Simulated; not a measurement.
# Electron–phonon scattering in La2Sb (I4/mmm), part 2 of 4

The plan: relax La2Sb (I4/mmm), check its phonons, and, if the lattice is stable, compute its Eliashberg function and ρ(T).

DFT PBEsol, scalar-relativistic, plane waves, PAW; PAW set soft_1.

So far. Step 2 (Relaxation): The largest force is now 2.3e-4 eV/Å and the largest stress component 0.0070 GPa. Step 3 (Relaxing tightly for phonons): The largest force is now 1.1e-4 eV/Å and the largest stress component 5.2e-4 GPa, small enough for phonons. The relaxed cell has a = 4.570, c = 18.012 Å (conventional setting).

## 4. Electron–phonon run: q 2×2×2, k 6×6×6, scattering 8×8×8

The cheapest meshes give a first estimate and the cost of a run.

input.yaml

```yaml
crystal:
  lattice:
    - [-2.2850971615, 2.2850971615, 9.0058803028]
    - [2.2850971615, -2.2850971615, 9.0058803028]
    - [2.2850971615, 2.2850971615, -9.0058803028]
  atoms:
    - { symbol: La, position: [0.5, 0.0, 0.5] }
    - { symbol: La, position: [0.0, 0.5, 0.5] }
    - { symbol: La, position: [0.3206657666, 0.3206657666, 0.0] }
    - { symbol: La, position: [0.6793342334, 0.6793342334, 0.0] }
    - { symbol: Sb, position: [0.1374809281, 0.1374809281, 0.0] }
    - { symbol: Sb, position: [0.8625190719, 0.8625190719, 0.0] }
kpoints:
  mp_grid: { grid: [6, 6, 6] }
hamiltonian:
  xc: pbesol
  pseudopotentials: { kind: paw, paw: { folder: soft_1 }, xc_functional: pbe }
scf:
  occupations: { method: methfessel_paxton, width: 0.2 }
output:
  eigenvalues: true
phonons:
  method: dfpt
  qmesh: [2, 2, 2]
  temperatures: { t_max: 1000, t_step: 50 }
  qpath:
    path:
      - [[0.0, 0.0, 0.0], [0.0, 0.0, 0.5], [0.25, 0.25, 0.25], [0.0, 0.5, 0.0], [0.0, 0.0, 0.0], [0.5, 0.5, -0.5], [0.26609522, 0.73390478, -0.26609522]]
      - [[-0.26609522, 0.26609522, 0.26609522], [0.0, 0.0, 0.0]]
      - [[0.0, 0.0, 0.5], [-0.03219045, 0.03219045, 0.5]]
      - [[0.5, 0.5, -0.03219045], [0.5, 0.5, -0.5]]
    npoints: 10
  electrical_resistivity:
    mesh: [8, 8, 8]
    temperatures: [20.0, 50.0, 80.0, 100.0, 150.0, 200.0, 273.0, 300.0, 400.0, 500.0, 600.0, 800.0]
  superconductivity: { mesh: [8, 8, 8], eliashberg_equations: false }
  electron_occupations: "off"
```

Run with:

```console
> dft run input.yaml --threads 8 --pin off --max-ram 20480MiB --backend cpu --events-out ev --progress --plain --runs-dir out
```

Numbers of over 12 decimals in the logs are rounded to 6 here.

What it wrote:

```text
Warning: phonons: the dynamical matrix that this run interpolates holds no multipole term above the dipole-dipole one, and a site of this crystal is no centre of inversion, so its interpolated transverse optical and acoustic branches and sound speeds can stay off near Gamma, and the density of states and the thermodynamics with them. What a run solves at a wave vector of phonons.qpoints, Gamma apart, where the deck admits one, is free of this, and under fd what a larger phonons.supercell samples
[...]
Crystal: 6 atoms, lattice volume = 188.103 Å³
Basis set: ecut = 420 eV, 3671 PW (Γ), exchange–correlation on 128×128×128 points (8 copies of the dense FFT grid, shifted against one another)
Bands: 45, of which v1, the nominal top of the filled ones, is band 37 counted from 1 (36 counted from 0)
Symmetry: 16 space group operations
k-points: 30 of 216
[...]
SCF iter   1: F=—  HF=-37476.519636 eV  |F-HF|=—  |Δ(HF+E_count)|=         —  Δρ=7.24e-2  dr2=1.03e2  ethr=3.10e-3  ⟨swp⟩=6.5  Hψ=12783  notcnv=0
automatic band count: the SCF goes on with 53 bands, as 45 were too few: they end inside the smearing window of the response
[...]
SCF iter   2: F=—  HF=-37470.420984 eV  |F-HF|=—  |Δ(HF+E_count)|=    6.10e0  S|Δr|=    0.00e0  Δρ=4.09e-2  dr2=3.21e1  ethr=3.10e-3  ⟨swp⟩=4.3  Hψ=3847  notcnv=0  defer=79
[...]
SCF iter  13: F=-37467.787197 eV  HF=-37467.787197 eV  |F-HF|=7.28e-12  |Δ(HF+E_count)|=  2.18e-11  S|Δr|=    0.00e0  Δρ=4.05e-8  dr2=4.09e-12  ethr=1.00e-12  ⟨swp⟩=36.6  Hψ=19385  notcnv=0
SCF 1 converged in 13 iterations: F = -37467.787197 eV  dr2 = 4.09e-12
[...]
SCF iter   8: F=-37467.787197 eV  HF=-37467.787197 eV  |F-HF|=7.28e-12  |Δ(HF+E_count)|=  7.28e-12  S|Δr|=    0.00e0  Δρ=3.34e-8  dr2=4.61e-12  ethr=1.00e-12  ⟨swp⟩=1.8  Hψ=2891  notcnv=0
SCF 2 converged in 8 iterations: F = -37467.787197 eV  dr2 = 4.61e-12
phonons: the bands overlap, so this run is a metal and interpolates without the dipole-dipole term. If the crystal is really an insulator or semiconductor, its LO-TO splitting is missing
NSCF: frozen V_eff on 30 k-points
[...]
DFPT response loops at q = (0, 0, 0) (fractional): preconditioner auto → Kerker (q_TF=auto, 2.335 Å⁻¹) (partly filled bands, converged f_vac=0.000); β = 1.00, the filter's whole step (`scf.mixing.beta` (0.50) is not read by the response loops under this deck's `scf.mixing.preconditioner`; to damp them name `kerker` or `kerker_dos`, under which they read `scf.mixing.beta`, and type it under 1.00, their step now; both keys bind the ground state too); Broyden in place of MSR1
[...]
Bands: 53, of which v1, the nominal top of the filled ones, is band 37 counted from 1 (36 counted from 0)
SCF iter   1: F=—  HF=-37476.519636 eV  |F-HF|=—  |Δ(HF+E_count)|=         —  Δρ=7.24e-2  dr2=1.03e2  ethr=3.10e-3  ⟨swp⟩=6.5  Hψ=6801  notcnv=0
[...]
SCF iter  13: F=-37467.787197 eV  HF=-37467.787197 eV  |F-HF|=7.28e-12  |Δ(HF+E_count)|=  2.18e-11  S|Δr|=    0.00e0  Δρ=4.01e-8  dr2=4.07e-12  ethr=1.00e-12  ⟨swp⟩=2.2  Hψ=4201  notcnv=0
SCF 3 converged in 13 iterations: F = -37467.787197 eV  dr2 = 4.07e-12
[...]
SCF converged after 13 iterations
Stability not checked: this state was not tested for a lower state beside it, because cold or Methfessel-Paxton smearing, or corrected tetrahedra, fill the levels in a way that the test cannot read (fill_not_monotonic; see scf.lower_state_search)
Free energy (F): -37467.787197 eV
[...]
Internal energy: -37467.774524 eV  (E = F + TS)
E sigma→0 (E₀):  -37467.784029 eV
Entropy (-TS):   -0.012673 eV (-2.112 meV/atom)
Fermi energy:    11.898277 eV
[...]
--- Band table (eV; the first three rows and the last of 30) ---
  k-point 0: bands = [... 33 lower, 10.8223, 10.8223, 10.9664, 11.1890, 11.5557, 11.8421, 12.5328, 12.5328, ... 12 higher]
  k-point 1: bands = [... 33 lower, 10.0421, 10.4428, 11.4789, 11.5071, 11.7820, 12.0690, 12.9034, 12.9113, ... 12 higher]
  k-point 2: bands = [... 33 lower, 10.1612, 11.0001, 11.4657, 11.7992, 11.8329, 12.7125, 13.1053, 13.3898, ... 12 higher]
  k-point 29: bands = [... 33 lower, 10.9444, 10.9693, 11.1579, 11.1579, 11.4217, 12.3950, 12.8969, 12.8969, ... 12 higher]
--- Phonons (Γ-DFPT): 7 representative perturbations + reference (Σ response iterations 35) ---
  ASR residual: 1.011e-5 → 0.000e0 eV/Å²; symmetrization residual: 2.095e-7 eV/Å²
  ASR residual per site (eV/Å²): 1.01e-5 1.01e-5 5.35e-6 5.35e-6 3.19e-6 3.19e-6
  Γ frequencies (cm⁻¹): 0.00 0.00 0.00 57.76 57.76 58.28 75.32 75.32 94.58 94.58 96.28 100.85 124.69 128.57 128.57 130.49 130.49 135.00
--- Phonons (arbitrary-q DFPT): 4 irreducible q on the 2×2×2 mesh ---
  q = [0.0000, 0.0000, 0.0000] (star 1, of the zone-centre solve; hermiticity 7.01e-8, symmetrization 7.40e-13): -0.00 -0.00 0.00 57.76 57.76 58.28 75.32 75.32 94.58 94.58 96.28 100.85 124.69 128.57 128.57 130.49 130.49 135.00
  q = [0.0000, 0.0000, -0.5000] (star 2, 7 solved perturbations in 432 linear systems a pass and spin channel, the states on 68 of 216 k-point pairs; hermiticity 2.21e-6, symmetrization 5.57e-7): 16.90 54.66 60.60 63.64 65.69 67.45 74.37 76.89 80.23 80.28 88.29 100.79 123.45 124.43 124.97 126.96 128.41 129.26
  q = [0.0000, -0.5000, 0.0000] (star 4, 12 solved perturbations on 68 of 216 k-point pairs; hermiticity 2.96e-6, symmetrization 1.69e-6): 35.85 53.54 61.59 68.17 76.68 82.13 84.74 87.10 94.44 94.49 98.13 101.32 104.38 114.25 116.98 122.74 129.16 130.85
[...]
sum rule: each row above includes the acoustic sum rule's correction from the zone centre's row sums; it moved no ω² by more than (0.14 cm⁻¹)²
  mesh force constants: q→R imaginary residual 7.29e-18; ASR residual 1.011e-5 → 0.000e0 eV/Å²; symmetrization residual 1.776e-15 eV/Å²
  interpolated dispersion: 94 rows × 18 modes
  density of states and harmonic sums: on the 14×14×20 q-mesh, interpolated from the force constants of a 2×2×2 supercell (no non-analytic term)
  largest difference from the sums on the solved wave vectors: F 7.79e-2 eV, S 1.10e-4 and C_V 3.22e-5 eV/K
  zero-point energy: 0.100570 eV/cell   skipped modes (ω ≤ 0): 3   left out of the sums: 4.25e-5 of the cell's modes: C_V's classical limit lies that fraction below 3 k_B per atom; for a crystal, a wire or a layer, F and S can be off by more, and a phonons.interpolated_qmesh denser along its periods is the remedy for the sampling
--- Electrical resistivity: potentials and phonons of a 2×2×2 supercell ---
  scattering by harmonic phonons alone, with no dipole-dipole term; scattering by other electrons, impurities, surfaces and spin disorder is left out, and so is spin–orbit coupling
  the resistivity is that of a variational response, whose dependence on the energy is improved iteratively
  at the Fermi level of each mesh (of a tensor a third of its trace):
           mesh   spin    states/(eV spin)  plasma energy (eV)         λ      λ_tr    ħω_log (meV)
          8×8×8                     4.8918              3.4580    1.0763    1.1987           7.633
          4×4×4                     4.3144              3.4755    0.8598    1.0400           7.327
  resistivity on the deck's mesh, µΩ·cm:
     T (K)       trace/3  mesh converged            xx            yy            zz    lowest order   relaxation time
     20.00      1.6662e0              no      1.1275e0      1.1275e0      2.7437e0        2.6931e0          1.7063e0
     50.00      1.6195e1              no      1.0619e1      1.0619e1      2.7347e1        1.9188e1          1.6440e1
     80.00      3.2629e1              no      2.1180e1      2.1180e1      5.5529e1        3.6837e1          3.3137e1
    100.00      4.3022e1              no      2.7897e1      2.7897e1      7.3273e1        4.8080e1          4.3691e1
    150.00      6.7397e1              no      4.3740e1      4.3740e1      1.1471e2        7.4918e1          6.8438e1
    200.00      9.0536e1              no      5.8910e1      5.8910e1      1.5379e2        1.0080e2          9.1919e1
    273.00      1.2333e2              no      8.0564e1      8.0564e1      2.0885e2        1.3796e2          1.2518e2
    300.00      1.3531e2              no      8.8506e1      8.8506e1      2.2893e2        1.5162e2          1.3733e2
    400.00      1.7923e2              no      1.1754e2      1.1754e2      3.0261e2        2.0211e2          1.8182e2
    500.00      2.2267e2              no      1.4598e2      1.4598e2      3.7606e2        2.5248e2          2.2577e2
    600.00      2.6566e2              no      1.7375e2      1.7375e2      4.4948e2        3.0263e2          2.6921e2
    800.00      3.4998e2              no      2.2703e2      2.2703e2      5.9588e2        4.0171e2          3.5424e2
  mean free path at 20 K (of a tensor a third of its trace): 149 nm by what each carries, 102 by the Fermi surface alone
  Hall coefficient in a weak field at 20 K (a third of the trace): 4.122e-10 m³/C (how far it moves between the two finest meshes is not known); by each state's relaxation time: 4.574e-10 m³/C; by a constant relaxation time: 6.258e-11 m³/C
[...]
the resistivity times a path that all electrons share, by the Fermi surface of the deck's mesh alone (a third of the trace): 1.749e-15 Ω·m²
  not converged in the mesh (λ; λ_tr; the resistivity at 20 K by 24.70 %; the resistivity at 50 K by 34.99 %; the resistivity at 80 K by 37.89 %; the resistivity at 100 K by 38.95 %; the resistivity at 150 K by 41.35 %; the resistivity at 200 K by 42.20 %; the resistivity at 273 K by 42.69 %; the resistivity at 300 K by 42.59 %; the resistivity at 400 K by 42.44 %; the resistivity at 500 K by 42.00 %; the resistivity [...]
  vibrations of 8 cells: unjudged by the run; compare a larger repeat
  the changes of the potential over all sites missed a rigid shift's by 0.00 % (the site terms' by 0.02 %)
  between the force constants' wavevectors the phonons are obtained by Fourier interpolation alone: phonons.electron_occupations is off
--- Superconductivity: potentials and phonons of a 2×2×2 supercell ---
  pairing by harmonic phonons, in the closed forms alone; spin fluctuations are left out, and so is spin–orbit coupling
           mesh         λ    ħω_log (meV)  μ* declared at (meV)
          8×8×8    1.0763           7.633                8.814
          4×4×4    0.8598           7.327                8.769
  λ by the species' shares of the modes' patterns: La 0.8668, Sb 0.2095
  transition temperature on the deck's mesh (K), isotropic and anisotropic, restricted to the Fermi surface (FSR) and over the full bandwidth (FBW), and the last with the density of states resolved in a narrower window:
        μ*   McMillan   Allen–Dynes      iso. FSR      iso. FBW    aniso. FSR    aniso. FBW  narrow window
      0.08      7.474         8.057             -             -             -             -              -
      0.10      6.872         7.360             -             -             -             -              -
      0.12      6.278         6.686             -             -             -             -              -
      0.13      5.985         6.358             -             -             -             -              -
      0.14      5.695         6.035             -             -             -             -              -
      0.16      5.125         5.407             -             -             -             -              -
      0.20      4.033         4.225             -             -             -             -              -
  not judged without the Eliashberg equations: between neighbouring meshes, the two finest first, λ moves by 20.11 %
  vibrations of 8 cells: unjudged by the run; compare a larger repeat
[...]
```

Run time: 18 min. Hardware: 8 threads of Arm Neoverse V1, shared host; peak memory 3.1 GiB.

In the SCF lines HF is the Harris–Foulkes energy and dr2 the Hartree energy of the density residual, in eV; the loop may stop once dr2 is under the threshold and the program's other checks hold. Hψ counts applications of the Hamiltonian.

Numbers from this step:

```
zero point energy                                                              : 0.1006 eV/cell
share of imaginary modes in the plain interpolation between solved wavevectors : 0
highest frequency, solved or plainly interpolated                              : 135 cm⁻¹
Debye temperature (second moment)                                              : 176 K
resistivity at 300 K                                                           : 135.3 μΩ cm, mean of the axes
coupling constant λ                                                            : 1.076
density of states at the Fermi level                                           : 4.892 states/eV a spin and cell
log mean phonon energy ħω_log                                                  : 7.633 meV
transport coupling constant λ_tr                                               : 1.342, 1.342, 0.9123 (xx, yy, zz)
Drude plasma energy                                                            : 3.977, 3.977, 2.061 eV (xx, yy, zz)
resistivity times mean free path                                               : 11.03, 11.03, 30.4 × 10⁻¹⁶ Ω m² (xx, yy, zz)
second-moment phonon energy ħω₂                                                : 8.814 meV
```

The Eliashberg function α²F has structure finer than the step of the table below, so its rows give means over 0.5 meV, whole bins alone (the curve runs from 0.065 to 16.7 meV). Peaks (meV: height): α²F 5.17: 0.542, 6.73: 0.894, 7.78: 0.732, 8.30: 0.763, 9.61: 1.20, 11.44: 0.637, 16.02: 0.596; α²F tr 5.17: 0.608, 6.73: 1.05, 7.78: 0.715, 8.30: 0.756, 9.61: 1.41, 11.44: 0.667, 16.02: 0.614.

Table of Eliashberg function α²F by phonon energy; means over each step:

```
phonon energy (meV)      α²F   α²F tr
                1.0   4.2e-5   1.5e-5
                1.5   3.1e-4   1.5e-4
                2.0  0.00232  0.00203
                2.5   0.0226   0.0253
                3.0   0.0579   0.0712
                3.5   0.0996    0.125
                4.0    0.108    0.127
                4.5    0.175    0.205
                5.0    0.404    0.453
                5.5    0.186    0.212
                6.0    0.150    0.177
                6.5    0.604    0.727
                7.0    0.527    0.593
                7.5    0.572    0.620
                8.0    0.660    0.639
                8.5    0.520    0.534
                9.0    0.301    0.326
                9.5    0.795    0.903
               10.0    0.649    0.713
               10.5    0.526    0.582
               11.0    0.282    0.317
               11.5    0.490    0.514
               12.0    0.376    0.436
               12.5    0.203    0.224
               13.0   0.0275   0.0266
               13.5   0.0116   0.0156
               14.0   0.0864    0.107
               14.5    0.148    0.177
               15.0    0.149    0.162
               15.5    0.210    0.216
               16.0    0.428    0.448
```

By its own test the run is not converged in the mesh. λ = 1.08 and 135 μΩ cm at 300 K. The run's own test puts 43 % between its two finest meshes on the component of the resistivity at 300 K that moves most, so it is not converged. By the run's own test λ moves by 20 % between its two finest scattering meshes.

(Continued in part 3 of 4.)

[Logs are printed without paths, hosts, clocks, repeated set-up lines and the standing remarks that a program may print on its own settings, such as how far it seeks lower states.]

[Hosts, paths, dates, database ids (printed as entryN), source tags and the programs' standing remarks are cut or masked in the printed files.]
